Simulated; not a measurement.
## KRb3Cl4 (K on 25 % of the Rb sites, one arrangement): spectral function in the small cell's zone

Wanted: the spectral function A(k,E) of KRb3Cl4 (K on 25 % of the Rb sites, one arrangement) along the parent's path.

Method: DFT, LDA, plane-wave PAW, default files, scalar-relativistic.

The structure was built from a prototype and need not be the compound's stable phase.

**1. The starting structure**

It takes space group P4/mmm (No. 123, tetragonal). Conventional cell: a = 7.427 Å, b = 7.427 Å, c = 3.713 Å, α = 90.00°, β = 90.00°, γ = 90.00°. Nearest to K lie 8 Cl at 3.17 Å. Nearest to Rb lie 8 Cl at 3.22 Å. Nearest to Rb lie 8 Cl at 3.26 Å. Cl has 2 K at 3.17 Å and 6 Rb at 3.22 to 3.26 Å nearest. It derives from RbCl. How the cell was made: substitutional alloy; site: Rb; solute: K; fraction 0.25; sites picked by the rule 'random', which a small cell need not show; lattice typed at the start. Farther neighbours and most contacts between anions are not listed.

**2. Unfolding onto the small cell**

The supercell folds the bands of 8 small cells together. Projecting each state on the small cell's wave vectors undoes that and gives the initial-state part of what angle-resolved photoemission maps, without matrix elements.

Input file input.yaml:

```yaml
crystal:
  lattice:
    - [7.427, 0.0, 0.0]
    - [0.0, 7.427, 0.0]
    - [0.0, 0.0, 7.427]
  atoms:
    - { symbol: K, position: [0.0, 0.0, 0.0] }
    - { symbol: K, position: [0.0, 0.0, 0.5] }
    - { symbol: Rb, position: [0.0, 0.5, 0.0] }
    - { symbol: Rb, position: [0.0, 0.5, 0.5] }
    - { symbol: Rb, position: [0.5, 0.0, 0.0] }
    - { symbol: Rb, position: [0.5, 0.0, 0.5] }
    - { symbol: Rb, position: [0.5, 0.5, 0.0] }
    - { symbol: Rb, position: [0.5, 0.5, 0.5] }
    - { symbol: Cl, position: [0.2450068075, 0.2450068075, 0.25] }
    - { symbol: Cl, position: [0.2450068075, 0.2450068075, 0.75] }
    - { symbol: Cl, position: [0.2450068075, 0.7549931925, 0.25] }
    - { symbol: Cl, position: [0.2450068075, 0.7549931925, 0.75] }
    - { symbol: Cl, position: [0.7549931925, 0.2450068075, 0.25] }
    - { symbol: Cl, position: [0.7549931925, 0.2450068075, 0.75] }
    - { symbol: Cl, position: [0.7549931925, 0.7549931925, 0.25] }
    - { symbol: Cl, position: [0.7549931925, 0.7549931925, 0.75] }
kpoints:
  mp_grid: { grid: [4, 4, 4] }
scf:
  occupations: { method: fermi_dirac, width: 0.02 }
  n_extra_bands: 21
hamiltonian:
  xc: lda
  pseudopotentials: { kind: paw }
output:
  forces: true
  stress: true
  efg: { contact_densities: true }
  dos:
    projected: true
    de: 0.05
    e_range: [-30, 12]
    method: { smearing: { sigma: 0.1, scheme: gaussian } }
  eigenstates:
    kpoints:
      - [0.0, 0.0, 0.0]
      - [0.0, 0.16666667, 0.0]
      - [0.0, 0.33333333, 0.0]
      - [0.0, 0.5, 0.0]
      - [0.0, -0.33333333, 0.0]
      - [0.0, -0.16666667, 0.0]
      # [... 31 more points ...]
      - [0.0, 0.0, 0.33333333]
      - [0.0, 0.0, 0.16666667]
    e_range: [-7.0, 6.0]
    unfold: { supercell_matrix: [[2, 0, 0], [0, 2, 0], [0, 0, 2]] }
  write_density: true
  write_potential: true
  elf: true
  volumetric_format: npy
```

Run with:

```console
dft run input.yaml --threads 4 --pin off --max-ram 12288MiB --backend cpu --events-out ev --progress --plain --runs-dir out
```

Numbers of over 12 decimals in the logs are rounded to 6 here.

Output:

```text
scf.n_extra_bands = 21 over 64 filled bands (N_el = 128.0): the run solves 85 bands
Rb: output.efg is read without spin–orbit coupling, which moves field gradients at and beside such atoms by some per cent and up to a factor of two; PAW files take it under magnetization.noncollinear and magnetization.spin_orbit
Engine: dft, aarch64-unknown-linux-gnu
Pseudopotentials: kind: paw
Pseudopotential: K, paw, valence charge 9, recommended cutoff 420 eV (normal), K.paw
Pseudopotential: Rb, paw, valence charge 9, recommended cutoff 420 eV (normal), Rb.paw
Pseudopotential: Cl, paw, valence charge 7, recommended cutoff 420 eV (normal), Cl.paw
Functional definition: SPW92
  exchange = slater_x
  correlation = pw_c
Crystal: 16 atoms, lattice volume = 409.676 Å³
Basis set: ecut = 420 eV, 8121 PW (Γ)
Bands: 85, of which v1, the nominal top of the filled ones, is band 64 counted from 1 (63 counted from 0)
Symmetry: 32 space group operations
Space group: P4/mmm (ITA 123), of the structure as read, at distance tolerance 7.4e-5 Å
k-points: 18 of 64
Non-local potential: K, projectors of the file, l = 0: 3, l = 1: 2, l = 2: 2
Non-local potential: Rb, projectors of the file, l = 0: 3, l = 1: 2, l = 2: 2
Non-local potential: Cl, projectors of the file, l = 0: 2, l = 1: 2, l = 2: 2
PAW form: soft (Blöchl's): semilocal exchange-correlation on the pseudo side does not see the compensation charge
PAW frozen core: K, regenerated for the run's functional, and the local potential with it (the file was generated under x = pbe(κ = 0.804, μ = 0.219515), c = pbe(β = 0.066725))
PAW frozen core: Rb, regenerated for the run's functional, and the local potential with it (the file was generated under x = pbe(κ = 0.804, μ = 0.219515), c = pbe(β = 0.066725))
PAW frozen core: Cl, regenerated for the run's functional, and the local potential with it (the file was generated under x = pbe(κ = 0.804, μ = 0.219515), c = pbe(β = 0.066725))
PAW one-centre angular grid: K, 110 points (default); XC on 64 Gauss nodes
PAW one-centre angular grid: Rb, 110 points (default); XC on 64 Gauss nodes
PAW one-centre angular grid: Cl, 110 points (default); XC on 64 Gauss nodes
Initial density: superposition of atomic densities (neutral atoms: chi_scale 0, normalization atom), corrected by the library's trained network
Initial wavefunctions: pseudopotential atomic-orbital guess
Functional: x = slater, c = lda
SCF iter   1: F=—  HF=-30400.938437 eV  |F-HF|=—  |Δ(HF+E_count)|=         —  Δρ=6.86e-3  dr2=1.96e-1  ethr=1.77e-3  ⟨swp⟩=11.2  Hψ=8621  notcnv=0  defer=28
preconditioner: auto → Resta (q_TF=auto, 2.247 Å⁻¹)  ε∞=3.0  [insulator: Δε(μ)=5.097 eV  Ē_g=13.653 eV  σ=0.020 eV  W_gap=1.00  n_scr=80 (ndim 8)  ℏωp=19.4 eV  f_vac=0.000  D(μ)=0.00/eV (n_scr^D=0)  ε∞_Penn≈3.0]
SCF iter   2: F=—  HF=-30400.888214 eV  |F-HF|=—  |Δ(HF+E_count)|=   5.02e-2  Δρ=3.35e-3  dr2=3.40e-2  ethr=1.53e-4  ⟨swp⟩=2.3  Hψ=2308  notcnv=0  defer=233
SCF iter   3: F=—  HF=-30400.879833 eV  |F-HF|=—  |Δ(HF+E_count)|=   8.38e-3  Δρ=7.24e-4  dr2=1.71e-3  ethr=2.66e-5  ⟨swp⟩=2.4  Hψ=1926  notcnv=0  defer=243
SCF iter   4: F=—  HF=-30400.879657 eV  |F-HF|=—  |Δ(HF+E_count)|=   1.75e-4  Δρ=8.87e-5  dr2=2.02e-5  ethr=1.34e-6  ⟨swp⟩=2.3  Hψ=2093  notcnv=0  defer=243
SCF iter   5: F=—  HF=-30400.878698 eV  |F-HF|=—  |Δ(HF+E_count)|=   9.60e-4  Δρ=1.35e-5  dr2=6.40e-7  ethr=1.58e-8  ⟨swp⟩=2.8  Hψ=2400  notcnv=0  defer=243
SCF iter   6: F=-30400.878698 eV  HF=-30400.878698 eV  |F-HF|=3.68e-9  |Δ(HF+E_count)|=   1.99e-7  Δρ=2.53e-6  dr2=2.65e-8  ethr=7.81e-11  ⟨swp⟩=17.2  Hψ=12681  notcnv=0
SCF 1 converged in 6 iterations: F = -30400.878698 eV  dr2 = 2.65e-8
  greatest PAW one-centre occupation: 0.985 electrons in one spin orbital (limit 2), on the K atom at site 1 (counted from 0), in its partial waves of l = 0
NSCF: frozen V_eff on 39 k-points
SCF converged after 6 iterations
Free energy (F): -30400.878698 eV
Harris-Foulkes:  -30400.878698 eV  (|F-HF|=3.68e-9)
Internal energy: -30400.878698 eV  (E = F + TS)
E sigma→0 (E₀):  -30400.878698 eV
Fermi energy:    6.263521 eV
--- Per-component energies (eV) ---
  E_band       = -611.303258
  E_kinetic    = 2970.822046
  E_local      = -5296.617480  (includes V_loc(G=0)·N_el)
  E_nonlocal   = 1337.604799
  E_hartree    = 1397.643914
  E_xc         = -1899.282766
  E_vxc        = -2132.219448  (∫ρ·V_xc dr)
  E_paw        = -21629.324878  (= ΣΔE_a)
  E_vpaw       = -286.179740  (= ΣTr[D̂ρ^β])
  E_aug_tail   = 0.000776  (compensation charges beyond the density's cutoff)
  E_ewald      = -7285.391597
  E_core_change = 3.666489  (= ΣΔE_core)
  E_smearing   = -0.000000  (= −TS)
  E_closure    = 0.000000  (closes the sum)
  Σ components = -30400.878698   (vs F -30400.878698, Δ=0.00e0)
--- Forces (eV/Å), atoms counted from 1 ---
  atom   1  K     -0.00000000    -0.00000000     0.00000000
  atom   2  K     -0.00000000    -0.00000000    -0.00000000
  atom   3  Rb     0.00000000     0.00000000     0.00000000
  atom   4  Rb     0.00000000     0.00000000     0.00000000
  atom   5  Rb     0.00000000     0.00000000     0.00000000
  atom   6  Rb     0.00000000    -0.00000000     0.00000000
  atom   7  Rb    -0.00000000     0.00000000     0.00000000
  atom   8  Rb    -0.00000000     0.00000000     0.00000000
  atom   9  Cl     0.00886588     0.00886588     0.00000000
  atom  10  Cl     0.00886588     0.00886588    -0.00000000
  atom  11  Cl     0.00886588    -0.00886588     0.00000000
  atom  12  Cl     0.00886588    -0.00886588    -0.00000000
  atom  13  Cl    -0.00886588     0.00886588     0.00000000
  atom  14  Cl    -0.00886588     0.00886588    -0.00000000
  atom  15  Cl    -0.00886588    -0.00886588    -0.00000000
  atom  16  Cl    -0.00886588    -0.00886588    -0.00000000
  max |Σ_I F_I| component: 6.94e-18 eV/Å
--- Stress (GPa, compression-positive) ---
        0.883540       0.000000       0.000000
        0.000000       0.883540       0.000000
        0.000000       0.000000       0.846667
  P = ⅓ Tr σ = 0.8712 GPa (8.712 kbar)
--- PAW observables at the nuclei: V_zz in 10²¹ V/m², potentials from the cell's mean, atoms counted from 1 ---
  atom   1  K  V_zz =    -0.214130   η = 0.0000   by run symmetry: allowed
            electrostatic potential = -2065.773607 V   contact ρ = 34516.861607 e/Å³
  atom   2  K  V_zz =    -0.214130   η = 0.0000   by run symmetry: allowed
            electrostatic potential = -2065.773607 V   contact ρ = 34516.861607 e/Å³
  atom   3  Rb V_zz =    -0.780537   η = 0.7787   by run symmetry: allowed
            electrostatic potential = -5306.195107 V   contact ρ = 360324.363693 e/Å³
  atom   4  Rb V_zz =    -0.780537   η = 0.7787   by run symmetry: allowed
            electrostatic potential = -5306.195107 V   contact ρ = 360324.363693 e/Å³
  atom   5  Rb V_zz =    -0.780537   η = 0.7787   by run symmetry: allowed
            electrostatic potential = -5306.195107 V   contact ρ = 360324.363693 e/Å³
  atom   6  Rb V_zz =    -0.780537   η = 0.7787   by run symmetry: allowed
            electrostatic potential = -5306.195107 V   contact ρ = 360324.363693 e/Å³
  atom   7  Rb V_zz =    +0.385790   η = 0.0000   by run symmetry: allowed
            electrostatic potential = -5305.966916 V   contact ρ = 360324.041951 e/Å³
  atom   8  Rb V_zz =    +0.385790   η = 0.0000   by run symmetry: allowed
            electrostatic potential = -5305.966916 V   contact ρ = 360324.041951 e/Å³
  atom   9  Cl V_zz =    -0.554089   η = 0.9394   by run symmetry: allowed
            electrostatic potential = -1776.291104 V   contact ρ = 23904.149592 e/Å³
  atom  10  Cl V_zz =    -0.554089   η = 0.9394   by run symmetry: allowed
            electrostatic potential = -1776.291104 V   contact ρ = 23904.149592 e/Å³
  atom  11  Cl V_zz =    -0.554089   η = 0.9394   by run symmetry: allowed
            electrostatic potential = -1776.291104 V   contact ρ = 23904.149592 e/Å³
  atom  12  Cl V_zz =    -0.554089   η = 0.9394   by run symmetry: allowed
            electrostatic potential = -1776.291104 V   contact ρ = 23904.149592 e/Å³
  atom  13  Cl V_zz =    -0.554089   η = 0.9394   by run symmetry: allowed
            electrostatic potential = -1776.291104 V   contact ρ = 23904.149592 e/Å³
  atom  14  Cl V_zz =    -0.554089   η = 0.9394   by run symmetry: allowed
            electrostatic potential = -1776.291104 V   contact ρ = 23904.149592 e/Å³
  atom  15  Cl V_zz =    -0.554089   η = 0.9394   by run symmetry: allowed
            electrostatic potential = -1776.291104 V   contact ρ = 23904.149592 e/Å³
  atom  16  Cl V_zz =    -0.554089   η = 0.9394   by run symmetry: allowed
            electrostatic potential = -1776.291104 V   contact ρ = 23904.149592 e/Å³
--- Band table (eV; the first three rows and the last of 18) ---
  k-point 0: bands = [... 60 lower, 3.5326, 3.6208, 3.6286, 3.6417, 8.8650, 9.4089, 9.4270, 9.4505, ... 17 higher]
  k-point 1: bands = [... 60 lower, 3.5052, 3.5052, 3.5734, 3.5961, 9.3101, 9.5703, 9.7297, 9.8689, ... 17 higher]
  k-point 2: bands = [... 60 lower, 3.4637, 3.4637, 3.4905, 3.4905, 9.9758, 9.9758, 10.2902, 10.2902, ... 17 higher]
  k-point 17: bands = [... 60 lower, 2.8309, 2.8309, 2.8603, 2.8603, 11.7705, 11.7705, 11.8398, 11.8398, ... 17 higher]
```

It took 41 s on 4 threads of Arm Neoverse V1, shared host; peak memory 1.5 GiB.

This step gave:

| Property | Result |
| --- | --- |
| free energy | -30400.8787 eV |
| Fermi energy | 6.264 eV |
| symmetry operations | 32 |
| pressure | 0.8712 GPa |
| gap on the k-mesh | 5.223 eV |
| zero of energy | valence-band maximum |
| share of occupied states in no projected shell | 0.0051 of the occupied states in the window |

A(k,E), total over k along the path and E. Zero: valence-band maximum.

Values in eV⁻¹, 12 rows by 16 columns, each cell a mean:
```
0.2 1.3 0.9 1.0 0.9 1.7 0.7 0.1 1.4 0.0 0.0 0.1 0.2 0.5 0.4 0.9
2.0 0.6 0.0 0.5 0.8 0.4 1.8 2.1 0.1 0.0 0.0 0.0 0.0 0.0 0.0 0.7
0.7 0.0 0.0 0.0 0.1 0.0 0.4 0.7 0.0 0.0 0.0 0.0 0.0 0.0 0.0 0.1
0.0 0.0 0.0 0.0 0.0 0.0 0.0 0.0 0.0 0.0 0.0 0.0 0.0 0.0 0.0 0.0
0.0 0.0 0.0 0.0 0.0 0.0 0.0 0.0 0.0 0.0 0.0 0.0 0.0 0.0 0.0 0.0
0.0 0.0 0.0 0.0 0.0 0.0 0.0 0.0 0.0 0.0 0.0 0.0 0.0 0.0 0.0 0.0
0.0 0.0 0.0 0.0 0.0 0.0 0.0 0.0 0.0 0.0 0.0 0.0 0.0 0.0 0.0 0.0
2.0 0.9 0.4 0.8 0.9 0.7 1.2 1.7 0.1 0.0 0.0 0.0 0.2 0.2 0.0 0.6
0.9 1.2 1.6 1.2 1.6 1.6 1.6 1.2 2.9 1.4 0.1 0.8 1.8 1.0 0.5 1.8
0.1 0.8 0.9 0.9 0.3 0.7 0.1 0.0 0.1 1.6 2.9 2.3 1.0 1.7 2.5 0.7
0.0 0.0 0.1 0.0 0.0 0.0 0.0 0.0 0.0 0.0 0.1 0.0 0.0 0.1 0.0 0.0
0.0 0.0 0.0 0.0 0.0 0.0 0.0 0.0 0.0 0.0 0.0 0.0 0.0 0.0 0.0 0.0
```
Columns: k along the path (Å⁻¹) from 0 to 6.40 (not evenly spaced); rows upwards: E (eV) from -4.08 to 7.53.

Peaks of A(k,E) at the labelled points: for each region the eleven nearest the zero at most, each over 6 % of that point's highest, and the highest may be left out; weight and spread sum the levels within three half widths or 0.3 eV, so near peaks share levels. Peaks of the spectral function:

| point | weight on | E (eV) | A (1/eV) | weight near the peak | rms spread of levels (eV) |
| --- | --- | --- | --- | --- | --- |
| Γ | total | -0.12 | 18.33 | 2.957 | 0.015 |
| Γ | total | 5.22 | 6.191 | 0.957 | 0 |
| Γ | total | 5.78 | 11.6 | 2.002 | 0.047 |
| X | total | -2.1 | 4.333 | 0.987 | 0.034 |
| X | total | -2.06 | 4.367 | 0.987 | 0.034 |
| X | total | -0.32 | 11.78 | 1.998 | 0.023 |
| X | total | 7.4 | 4.281 | 0.984 | 0.035 |
| X | total | 7.46 | 4.228 | 0.984 | 0.035 |
| M | total | -1.08 | 12.24 | 1.943 | 0 |
| M | total | -0.02 | 6.304 | 1.031 | 0.044 |
| M | total | 5.78 | 0.941 | 0.96 | 0.062 |
| M | total | 5.98 | 5.345 | 0.96 | 0.062 |
| M | total | 6.9 | 6.255 | 0.989 | 0 |
| R | total | -1.72 | 18.85 | 2.967 | 0.002 |

Edge weights, by row:

| state (among the solved points) | E (eV) | k1 | k2 | k3 | weight |
| --- | --- | --- | --- | --- | --- |
| valence top | 0 | 0.5 | 0 | 0.5 | 0.488 |
| valence top | 0 | 0 | 0.5 | 0.5 | 0.488 |
| valence top | 0 | 0.5 | 0.5 | 0.5 | 0.016 |
| conduction bottom | 5.223 | 0 | 0 | 0 | 0.957 |
| conduction bottom | 5.223 | 0.5 | 0.5 | 0 | 0.033 |

The DOS has structure finer than the step of the table below, so its rows give means over 2 eV, whole bins alone (the curve runs from -27.4 to 7.95 eV). Peaks (eV: height): total -24.2: 40.3, -11.1: 51.3, -8.3: 54.7, -0.4: 50.2; Cl 3p -1.4: 34.0, -0.4: 48.8; Rb 4p -8.3: 52.9; Cl 3s -12.7: 31.1; K 3p -11.1: 48.3.

* holds the states left over by the projection beside any projected weight of its own, shared among the starred shells. The DOS by E, zero at the valence-band maximum; means over each step; 7 of 11 lines; values in states/eV/cell:

| E (eV) | total | Cl 3p | Rb 4p | Cl 3s | K 3p | Rb 5s | Rb 5p* |
| --- | --- | --- | --- | --- | --- | --- | --- |
| -26 | 0 | 0 | 0 | 0 | 0 | 0 | 0 |
| -24 | 6.00 | 0.0239 | 8.8e-4 | 0.00111 | 1.1e-4 | 0.151 | 0 |
| -22 | 0 | 0 | 0 | 0 | 0 | 0 | 0 |
| -20 | 0 | 0 | 0 | 0 | 0 | 0 | 0 |
| -18 | 0 | 0 | 0 | 0 | 0 | 0 | 0 |
| -16 | 0 | 0 | 0 | 0 | 0 | 0 | 0 |
| -14 | 0.00593 | 0 | 2.6e-4 | 0.00491 | 3.5e-4 | 3.0e-4 | 0 |
| -12 | 12.0 | 0.0472 | 0.187 | 7.22 | 4.06 | 0.388 | 0.00112 |
| -10 | 2.02 | 0.0152 | 0.0630 | 0.0837 | 1.85 | 0.00126 | 5.1e-4 |
| -8 | 17.9 | 0.319 | 17.3 | 0.238 | 0 | 0.0435 | 0.00892 |
| -6 | 0 | 0 | 0 | 0 | 0 | 0 | 0 |
| -4 | 0 | 0 | 0 | 0 | 0 | 0 | 0 |
| -2 | 10.6 | 9.73 | 0 | 0.0303 | 0 | 0.332 | 0.307 |
| 0 | 13.4 | 13.0 | 0 | 0.0152 | 0 | 0.0536 | 0.293 |
| 2 | 0 | 0 | 0 | 0 | 0 | 0 | 0 |
| 4 | 1.6e-4 | 0 | 0 | 3.5e-5 | 0 | 8.8e-5 | 0 |
| 6 | 4.44 | 0.111 | 0 | 0.153 | 0 | 0.962 | 2.15 |

Sums over each group's atoms; a table of it gives point samples, which can step over narrow peaks. The DOS of the group by E, zero at the valence-band maximum; 7 of 11 lines; values in states/eV:

| E (eV) | Cl9: Cl 3p | Rb3: Rb 4p | Cl9: Cl 3s | K1: K 3p | Rb7: Rb 4p | Rb3: Rb 5s | Rb7: Rb 5s |
| --- | --- | --- | --- | --- | --- | --- | --- |
| -26 | 0 | 0 | 0 | 0 | 0 | 0 | 0 |
| -24 | 0.0618 | 0.00132 | 0.00308 | 3.3e-4 | 0.00100 | 0.230 | 0.166 |
| -22 | 0 | 0 | 0 | 0 | 0 | 0 | 0 |
| -20 | 0 | 0 | 0 | 0 | 0 | 0 | 0 |
| -18 | 0 | 0 | 0 | 0 | 0 | 0 | 0 |
| -16 | 0 | 0 | 0 | 0 | 0 | 0 | 0 |
| -14 | 0 | 0 | 0 | 0 | 0 | 0 | 0 |
| -12 | 0.00165 | 0.00177 | 1.05 | 0.00224 | 0.00129 | 5.4e-4 | 5.4e-4 |
| -10 | 0 | 0 | 0 | 0 | 0 | 0 | 0 |
| -8 | 0.159 | 18.2 | 0.213 | 0 | 5.42 | 0.0230 | 0.0262 |
| -6 | 0 | 0 | 0 | 0 | 0 | 0 | 0 |
| -4 | 0 | 0 | 0 | 0 | 0 | 0 | 0 |
| -2 | 2.09 | 0 | 0.00643 | 0 | 0 | 0.139 | 0.0996 |
| 0 | 8.79 | 0 | 7.4e-4 | 0 | 0 | 6.9e-4 | 6.6e-4 |
| 2 | 0 | 0 | 0 | 0 | 0 | 0 | 0 |
| 4 | 0 | 0 | 0 | 0 | 0 | 0 | 0 |
| 6 | 0.0623 | 0 | 0.163 | 0 | 0 | 0.356 | 0.365 |

This run's widths, added to any smearing of the DOS itself: Gaussian 0.15 eV, Lorentzian 0.2 eV plus 0.03 an eV of depth. The intensity by binding energy, zero at the valence-band maximum; values in % of the maximum within 13 eV:

| binding energy (eV) | 21.2 eV | 40.8 eV | 1486.7 eV | 2984.3 eV | 5414.7 eV |
| --- | --- | --- | --- | --- | --- |
| 0 | 35.4 | 3.26 | 8.49 | 4.48 | 2.85 |
| 2 | 13.5 | 1.50 | 3.58 | 2.09 | 1.54 |
| 4 | 0.607 | 0.568 | 0.730 | 0.663 | 0.661 |
| 6 | 0.213 | 1.70 | 1.85 | 1.82 | 1.84 |
| 8 | - | 67.7 | 67.7 | 67.7 | 67.7 |
| 10 | - | 4.86 | 6.05 | 5.50 | 5.42 |
| 12 | - | 9.08 | 18.1 | 18.8 | 21.9 |
| 14 | - | 1.48 | 2.83 | 2.98 | 3.49 |
| 16 | - | 0.393 | 0.764 | 0.824 | 0.996 |
| 18 | - | 0.209 | 0.531 | 0.625 | 0.827 |
| 20 | - | 0.154 | 0.672 | 0.874 | 1.26 |
| 22 | - | 0.205 | 1.80 | 2.52 | 3.84 |
| 24 | - | 2.39 | 30.6 | 43.9 | 68.3 |
| 26 | - | 0.233 | 3.64 | 4.88 | 7.17 |

Maxima picked by a test of local sharpness, so broad peaks and shoulders can be missing; peaks within 0.45 eV of a curve's cut are left out. Valence peaks, by row:

| photon energy (eV) | binding energy (eV) | height (% of the maximum within 13 eV) | main shell | its share (%) |
| --- | --- | --- | --- | --- |
| 21.2 | 1.278 | 83.97 | Cl 3p | 99.9 |
| 21.2 | 0.3282 | 100 | Cl 3p | 99.96 |
| 40.8 | 12.58 | 21.92 | Cl 3s | 88.58 |
| 40.8 | 11.03 | 14.22 | K 3p | 76.33 |
| 40.8 | 8.328 | 100 | Rb 4p | 98.97 |
| 40.8 | 1.278 | 7.817 | Cl 3p | 93.75 |
| 40.8 | 0.3282 | 8.977 | Cl 3p | 97.27 |
| 1487 | 24.23 | 35.32 | Rb 4s | 98.85 |
| 1487 | 12.58 | 44.98 | Cl 3s | 92.52 |
| 1487 | 11.08 | 26.14 | K 3p | 78.45 |
| 1487 | 8.328 | 100 | Rb 4p | 97.71 |
| 1487 | 1.278 | 20.39 | Cl 3p | 95.96 |
| 1487 | 0.3282 | 23.7 | Cl 3p | 98.38 |
| 2984 | 24.23 | 50.68 | Rb 4s | 99.11 |
| 2984 | 12.58 | 48.67 | Cl 3s | 94.21 |
| 2984 | 11.08 | 17.51 | K 3p | 65.58 |
| 2984 | 8.328 | 100 | Rb 4p | 97.81 |
| 2984 | 1.278 | 10.98 | Cl 3p | 91.51 |
| 2984 | 0.3282 | 12.38 | Cl 3p | 96.71 |
| 5415 | 24.23 | 78.85 | Rb 4s | 99.29 |
| 5415 | 12.58 | 57.92 | Cl 3s | 95.31 |
| 5415 | 11.08 | 14.3 | K 3p | 51.35 |
| 5415 | 8.328 | 100 | Rb 4p | 97.54 |
| 5415 | 1.278 | 7.266 | Cl 3p | 84.11 |
| 5415 | 0.3282 | 7.748 | Cl 3p | 93.98 |

The intensity has structure finer than the step of the table below, so its rows give means over 2 eV, whole bins alone (the curve runs from -27.4 to 1.45 eV). Peaks (eV: height): Cl K-beta -0.6: 99.8; Cl K-beta, E along x -0.5: 99.7; Cl K-beta, E along y -0.5: 99.7; Cl K-beta, E along z -0.6: 100; Cl L2,3 -12.6: 100.0.

Shapes are the site's partial DOS without matrix elements, which overweights lines from ligand s bands. Table of intensity by emission energy less the core level's binding energy, zero at the valence-band maximum; means over each step; values in % of the unpolarised maximum:

| emission energy less the core level's binding energy (eV) | Cl K-beta | Cl K-beta, E along x | Cl K-beta, E along y | Cl K-beta, E along z | Cl L2,3 |
| --- | --- | --- | --- | --- | --- |
| -26 | 0.0628 | 0.0628 | 0.0628 | 0.0628 | 0.0476 |
| -24 | 0.122 | 0.122 | 0.122 | 0.121 | 0.0706 |
| -22 | 0.0706 | 0.0706 | 0.0706 | 0.0707 | 0.0949 |
| -20 | 0.0752 | 0.0752 | 0.0752 | 0.0752 | 0.152 |
| -18 | 0.0928 | 0.0928 | 0.0928 | 0.0928 | 0.288 |
| -16 | 0.122 | 0.122 | 0.122 | 0.122 | 0.756 |
| -14 | 0.185 | 0.185 | 0.185 | 0.184 | 8.11 |
| -12 | 0.396 | 0.393 | 0.393 | 0.401 | 43.2 |
| -10 | 0.726 | 0.731 | 0.731 | 0.717 | 2.54 |
| -8 | 1.56 | 1.55 | 1.55 | 1.56 | 1.98 |
| -6 | 1.09 | 1.09 | 1.09 | 1.09 | 0.246 |
| -4 | 3.10 | 3.10 | 3.10 | 3.10 | 0.130 |
| -2 | 44.1 | 44.1 | 44.1 | 44.0 | 0.293 |
| 0 | 58.2 | 58.2 | 58.2 | 58.3 | 0.189 |

(Continued in part 2 of 2.)

[Logs are printed without paths, hosts, clocks, repeated set-up lines and the standing remarks that a program may print on its own settings, such as how far it seeks lower states.]

[Hosts, paths, dates, database ids (printed as entryN), source tags and the programs' standing remarks are cut or masked in the printed files.]

[Maps of the electrostatic potential energy from the program leave out the sawtooth potential of an applied field or a dipole correction, so their vacuum need not be flat; work functions include it.]
